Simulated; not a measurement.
Records of electronic-structure calculations.

```cif
data_fe10br
_symmetry_space_group_name_H-M 'P 1'
_symmetry_Int_Tables_number 1
_cell_length_a 4.0588
_cell_length_b 4.0588
_cell_length_c 25.3099
_cell_angle_alpha 90.000
_cell_angle_beta 90.000
_cell_angle_gamma 90.000
_cell_volume 416.95
loop_
_atom_site_label
_atom_site_type_symbol
_atom_site_fract_x
_atom_site_fract_y
_atom_site_fract_z
_atom_site_occupancy
Fe1 Fe 0.00000 0.00000 0.33584 1
Fe2 Fe 0.50000 0.50000 0.33584 1
Fe3 Fe 0.00000 0.50000 0.39253 1
Fe4 Fe 0.50000 0.00000 0.39253 1
Fe5 Fe 0.00000 0.00000 0.44897 1
Fe6 Fe 0.50000 0.50000 0.44908 1
Fe7 Fe 0.00000 0.50000 0.50475 1
Fe8 Fe 0.50000 0.00000 0.50475 1
Fe9 Fe 0.00000 0.00000 0.56026 1
Fe10 Fe 0.50000 0.50000 0.56103 1
Br11 Br 0.00000 0.00000 0.65062 1
_calc_subject 'Simulated STM of Fe(100)-c(2x2)-Br, top site'
_calc_method 'plane-wave DFT, PBE, built-in PAW; Tersoff-Hamann images (and 1 further level or step)'
_calc_program 'unnamed code'
_calc_settings_of_one_run 'cutoff 420 eV, 16×16×1 k-mesh, Fermi-Dirac occupations, smearing width 0.05 eV, collinear spin, surface Fe(100)-c(2x2)-Br, top site, biases (-0.1, -0.5, -1, 0.1, 0.5, 1) V, heights (3.5) Å, PAW set soft 2, starting moments 2.5 2.5 2.5 2.5 2.5 2.5 2.5 2.5 2.5 2.5 0 μB'
_calc_cost '4 runs, 8.8 min in all on 4 threads of Intel Xeon Platinum 8259CL at 2.50GHz (Skylake/Cascade Lake), shared host (the runs of this entry)'
_calc_notes 'The run is spin-polarised, with a total moment of 26.79 μB a cell (absolute 27.98). The program’s warnings: moment headroom below auto and xc potential rough in thin density. Windows of 0.1 eV or less hold few states of the mesh, so their images are sensitive to sampling. The in-plane cell was held at the value typed in, not relaxed. Spin-orbit coupling is left out.'
_calc_work_function '5.54 eV'
_calc_filled_states_sample_bias_minus_0p1_v_setpoint_the_mean_density_at_3p5_a 'corrugation 0.77 Å, highest over Br'
_calc_filled_states_sample_bias_minus_0p5_v_setpoint_the_mean_density_at_3p5_a 'corrugation 0.73 Å, highest over Br'
_calc_filled_states_sample_bias_minus_1_v_setpoint_the_mean_density_at_3p5_a 'corrugation 0.69 Å, highest over Br'
_calc_empty_states_sample_bias_plus_0p1_v_setpoint_the_mean_density_at_3p5_a 'corrugation 0.98 Å, highest over Br'
_calc_empty_states_sample_bias_plus_0p5_v_setpoint_the_mean_density_at_3p5_a 'corrugation 0.59 Å, highest over Br'
_calc_empty_states_sample_bias_plus_1_v_setpoint_the_mean_density_at_3p5_a 'corrugation 0.47 Å, highest over Br'
```

[Logs are printed without paths, hosts, clocks, repeated set-up lines and the standing remarks that a program may print on its own settings, such as how far it seeks lower states.]

[Hosts, paths, dates, database ids (printed as entryN), source tags and the programs' standing remarks are cut or masked in the printed files.]
